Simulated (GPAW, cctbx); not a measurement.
# How far are the atoms of MgPd3 from free atoms?

Aim: compute the bonding part of the density of MgPd3, find which reflections carry it, and see how it biases an ordinary refinement.

The structure was built from the Cu3Au structure type, with a starting volume within about 10 % of a database entry's, and then relaxed; it need not be the stable form. All numbers below are calculated.

### 1. Relax the structure

The density hangs on the geometry, so cell and atoms are relaxed first, with the symmetry held. The cutoff is set higher than for the density because stress converges slowly with plane waves.

Settings: GPAW 26.7.0, PBE, 570 eV, 5×5×5 k-points, Fermi–Dirac width 0.1 eV, BFGS to 0.03 eV/Å.

```text
cell
1.0
     3.935672608    0.000000000    0.000000000
     0.000000000    3.935672608    0.000000000
     0.000000000    0.000000000    3.935672608
Mg Pd
1 3
Direct
0.000000000 0.000000000 0.000000000
0.000000000 0.500000000 0.500000000
0.500000000 0.000000000 0.500000000
0.500000000 0.500000000 0.000000000
```

```console
$ OMP_NUM_THREADS=1 mpirun -n 4 gpaw python run.py > gpaw.log
```

```text
BFGS:    0      -15.208123        0.339494
BFGS:    1      -15.212831        0.290485
BFGS:    2      -15.226025        0.006315
cell  3.9689 3.9689 3.9689  90.00 90.00 90.00
volume 62.517 A^3, largest force 0.000 eV/A, largest stress 0.06 GPa
```

After 2 steps the volume has changed by +2.6 % and the energy by -0.018 eV; the largest stress left is 0.06 GPa. It took 29 s on 4 cores of Arm Neoverse N1 (shared host), peak memory 0.72 GiB.

Relaxed structure: Pm-3m (no. 221), a = 3.9689 Å, b = 3.9689 Å, c = 3.9689 Å, α = 90.00°, β = 90.00°, γ = 90.00°.

| atom | mult. | x | y | z |
| --- | --- | --- | --- | --- |
| Pd1 | 3 | 0 | 1/2 | 1/2 |
| Mg1 | 1 | 0 | 0 | 0 |

### 2. The all-electron density

X-rays see the whole electron density, so the PAW density is rebuilt with its core regions. Subtracting spherical free atoms from the same code cancels the cores and leaves the deformation density Δρ, the part due to bonding.

Settings: PBE, 450 eV, 6×6×6 k-points, Fermi–Dirac width 0.1 eV; primitive cell of 4 atoms.

```console
$ OMP_NUM_THREADS=1 mpirun -n 4 gpaw python run.py > gpaw.log
```

```text
|iter:   1|       0s |  -19.435488 | +0.45 |       |
|iter:   2|       1s |  -18.159596 | -1.31 | -0.96 |
|iter:   3|       1s |  -15.884740 | -0.34 | -1.01 |
...
|iter:   9|       6s |  -15.079282c| -6.63 | -4.89c|
|iter:  10|       6s |  -15.079280c| -7.25 | -5.05c|
|iter:  11|       7s |  -15.079280c| -7.77c| -6.09c|
```

```text
grid (40, 40, 40)  electrons 150.000  moved by bonding 1.319 e
deformation density beyond 0.5 A of the nuclei: max 0.074, min -0.260 e/A^3
atom        x       y       z   Voronoi charge  moment
Pd1    0.0000  0.5000  0.5000      0.032       0.00
Pd2    0.5000  0.0000  0.5000      0.032       0.00
Pd3    0.5000  0.5000  0.0000      0.032       0.00
Mg4    0.0000  0.0000  0.0000     -0.096       0.00
mean inner potential of superposed free atoms 22.096 V
total magnetic moment 0.000 muB
```

Deformation density in a plane through the shortest contact of the Pd atom at the origin, in 0.01 e/Å³ (clipped at ±99); x from -1.6 to 4.4 Å, y from 2.4 down to -2.4 Å:

```text
  4   4  -6 -10 -14   4  -6   4   4  -6   4 -14 -10  -6   4   4
  4   4   1  -6 -13  -6   0   4   4   0  -6 -13  -6   1   4   4
  3   3   4   4   4   4   4   4   4   4   4   4   4   4   3   3
  3   3   4   4   3   4   4   4   4   4   4   3   4   4   3   3
  4   4   1  -6 -13  -6   0   4   4   0  -6 -13  -6   1   4   4
  4   4  -6 -10   .   4  -6   4   4  -6   4   . -10  -6   4   4
  4   3 -13   .   .   . -13   4   4 -13   .   .   . -13   3   4
  4   4  -6   5   . -10  -6   4   4  -6 -10   .   5  -6   4   4
  4   4   0  -6 -13  -6   1   4   4   1  -6 -13  -6   0   4   4
  4   4   4   4   3   4   4   3   3   4   4   3   4   4   4   4
  4   4   4   4   4   4   4   3   3   4   4   4   4   4   4   4
  4   4   0  -6 -13  -6   1   4   4   1  -6 -13  -6   0   4   4
  4   4  -6   4 -14 -10  -6   4   4  -6 -10 -14   4  -6   4   4
```

Atoms in or within 0.15 Å of the plane: Pd (0.0, 0.0), Pd (2.8, 0.0) Å. Dots mark points within about 0.45 Å of a nucleus; large values next to them are atomic features.

Mg gains most (-0.10 e) and Pd loses most (+0.03 e), which isn't the order of electronegativity: valence and coordination count too, and Voronoi cells cut space at the midplane whatever the atoms' sizes. Along the shortest contact from the Pd atom at the map's origin, Pd–Pd at 2.81 Å, Δρ is +0.05 e/Å³ at the midpoint: little piles up between the atoms, as is usual in a metallic crystal, which this run finds. At the midpoints of other shortest contacts it is +0.03 (Pd–Mg, 2.81 Å) e/Å³. Point values carry grid noise of about 0.01 e/Å³. The run needed 11 iterations, 16 s.

### 3. From the density to structure factors

The Fourier components of Δρ, added to those of the free atoms, give the static X-ray structure factors; the Mott–Bethe relation turns them into the Fourier components V of the potential that fast electrons feel.

```text
static structure factors of the conventional cell: F in electrons, V (Mott-Bethe) in volts
   h  k  l      d  |F| table  |F| free   |F| DFT   change   |V| free  |V| DFT  change %
   0  1  0  3.9689    31.840    31.698    31.541   -0.157     2.658    2.840      6.8
   0  1  1  2.8064    29.572    29.493    29.308   -0.186     2.602    2.709      4.1
   1  1  1  2.2914   116.960   116.820   115.999   -0.820    12.773   13.089      2.5
   0  2  0  1.9844   110.536   110.455   109.845   -0.610    11.417   11.593      1.5
   0  2  1  1.7749    24.827    24.847    24.745   -0.103     2.114    2.138      1.1
   1  2  1  1.6203    23.755    23.786    23.671   -0.115     1.966    1.988      1.1
   0  2  2  1.4032    93.160    93.204    93.272    0.069     8.199    8.189     -0.1
   1  2  2  1.3230    21.399    21.461    21.461   -0.000     1.609    1.609      0.0
   0  3  0  1.3230    21.399    21.461    21.423   -0.037     1.609    1.614      0.3
   0  3  1  1.2551    20.815    20.885    20.935    0.049     1.515    1.509     -0.4
   1  3  1  1.1967    84.826    84.958    85.155    0.197     6.829    6.808     -0.3
   2  2  2  1.1457    82.585    82.739    82.906    0.167     6.473    6.457     -0.2
   0  3  2  1.1008    19.453    19.539    19.591    0.052     1.285    1.280     -0.4
   1  3  2  1.0607    19.098    19.184    19.250    0.066     1.222    1.217     -0.4
```

The largest X-ray change is -0.82 e on 111, 0.7 % of |F|. For electrons V goes as (Z − F)/g², so a change of F counts against Z − F, which is small at low angle and wherever the atoms' terms cancel: |V| of 010 moves by +6.8 % (2.66 to 2.84 V) against -0.5 % in |F|. The tabulated Hartree–Fock atoms differ from the free DFT atoms by up to 0.15 e, so the choice of reference atom matters too.

### 4. How cheap can the run be?

Cutoff and k-mesh: one is changed at a time, to find what the result needs.

| run | ΔF 111 (e) | ΔF 020 (e) | ΔF 131 (e) | q(Mg) (e) | moved (e) | time |
| --- | --- | --- | --- | --- | --- | --- |
| 450 eV 6×6×6 | -0.820 | -0.610 | +0.197 | -0.096 | 1.319 | 16 s |
| 250 eV 6×6×6 | -0.850 | -0.629 | +0.260 | -0.102 | 1.480 | 10 s |
| 350 eV 6×6×6 | -0.827 | -0.614 | +0.208 | -0.099 | 1.341 | 15 s |
| 750 eV 6×6×6 | -0.820 | -0.609 | +0.196 | -0.095 | 1.326 | 33 s |
| 450 eV 2×2×2 | -0.827 | -0.630 | +0.211 | -0.088 | 1.363 | 11 s |
| 450 eV 3×3×3 | -0.802 | -0.602 | +0.192 | -0.090 | 1.288 | 10 s |

Within 0.02 e of the base on all three: 450 eV 3×3×3, 350 eV 6×6×6 and 750 eV 6×6×6. The largest error, 0.063 e, comes with 250 eV 6×6×6. The moved charge is off by up to 12 % among these runs. The run marked unsound (too few SCF iterations) gave no density. Times are from shared hosts.

### 5. What a spherical-atom refinement makes of it

Routine crystallography fits spherical atoms. To see the bias, intensities are simulated from tabulated atoms plus the DFT change ΔF, so that bonding alone can misfit (2102 reflections of the full sphere, merged to the counts below, to 0.5 Å, 1.5 % proportional noise plus counting noise, assumed isotropic U as listed, Δρ smeared by the mean U) and refined with cctbx over different ranges.

```csv
range,data,R1,GooF,U Pd1 (true 0.0062),U Mg1 (true 0.0097),largest shift (Å),"Δρ max, min (e/Å³)"
all data,78,0.0032,1.16,0.0062,0.0097,0.0000,"0.24, -0.26"
"low resolution, d > 0.84",23,0.0031,1.45,0.0060,0.0092,0.0000,"0.13, -0.15"
"high order, d < 0.75",48,0.0023,0.91,0.0062,0.0097,0.0000,"0.17, -0.10"
"occupancies free, d > 0.7",34,0.0036,1.38,0.0062,0.0099,0.0000,"0.18, -0.18"
```

With all data GooF is 1.16, diluted by the many high-angle data; the misfit shows at low resolution; the top residual peak, near noise level, lies 1.98 Å from Pd and 1.98 Å from Pd. No U is off by more than 3 s.u. at low resolution. Symmetry fixes every coordinate, so the shifts are zero by construction. With Pd1 held at 1 and the scale free, the other occupancies refine to Mg1 1.009(0.009), within three s.u. of full.

### 6. Answer

Bonding moves 1.32 e in the primitive cell of MgPd3 and changes the structure factors of the conventional cell in the table above by at most 0.82 e (111, 0.7 %). The shortest bond, Pd–Pd, has Δρ = +0.05 e/Å³ at its midpoint, with no localised bond charge. Within 0.02 e of the base on all three: 450 eV 3×3×3, 350 eV 6×6×6 and 750 eV 6×6×6. The largest error, 0.063 e, comes with 250 eV 6×6×6. The moved charge is off by up to 12 % among these runs. With all data GooF is 1.16, diluted by the many high-angle data. Limits: static density, frozen cores, no spin–orbit coupling.

[Outputs are excerpts: Python notices, other lines and further rows are left out; steps that failed or that the build refused (PBEsol, TPSS) are not shown.]

[Logs are printed without paths, hosts, clocks, repeated set-up lines and the standing remarks that a program may print on its own settings, such as how far it seeks lower states.]
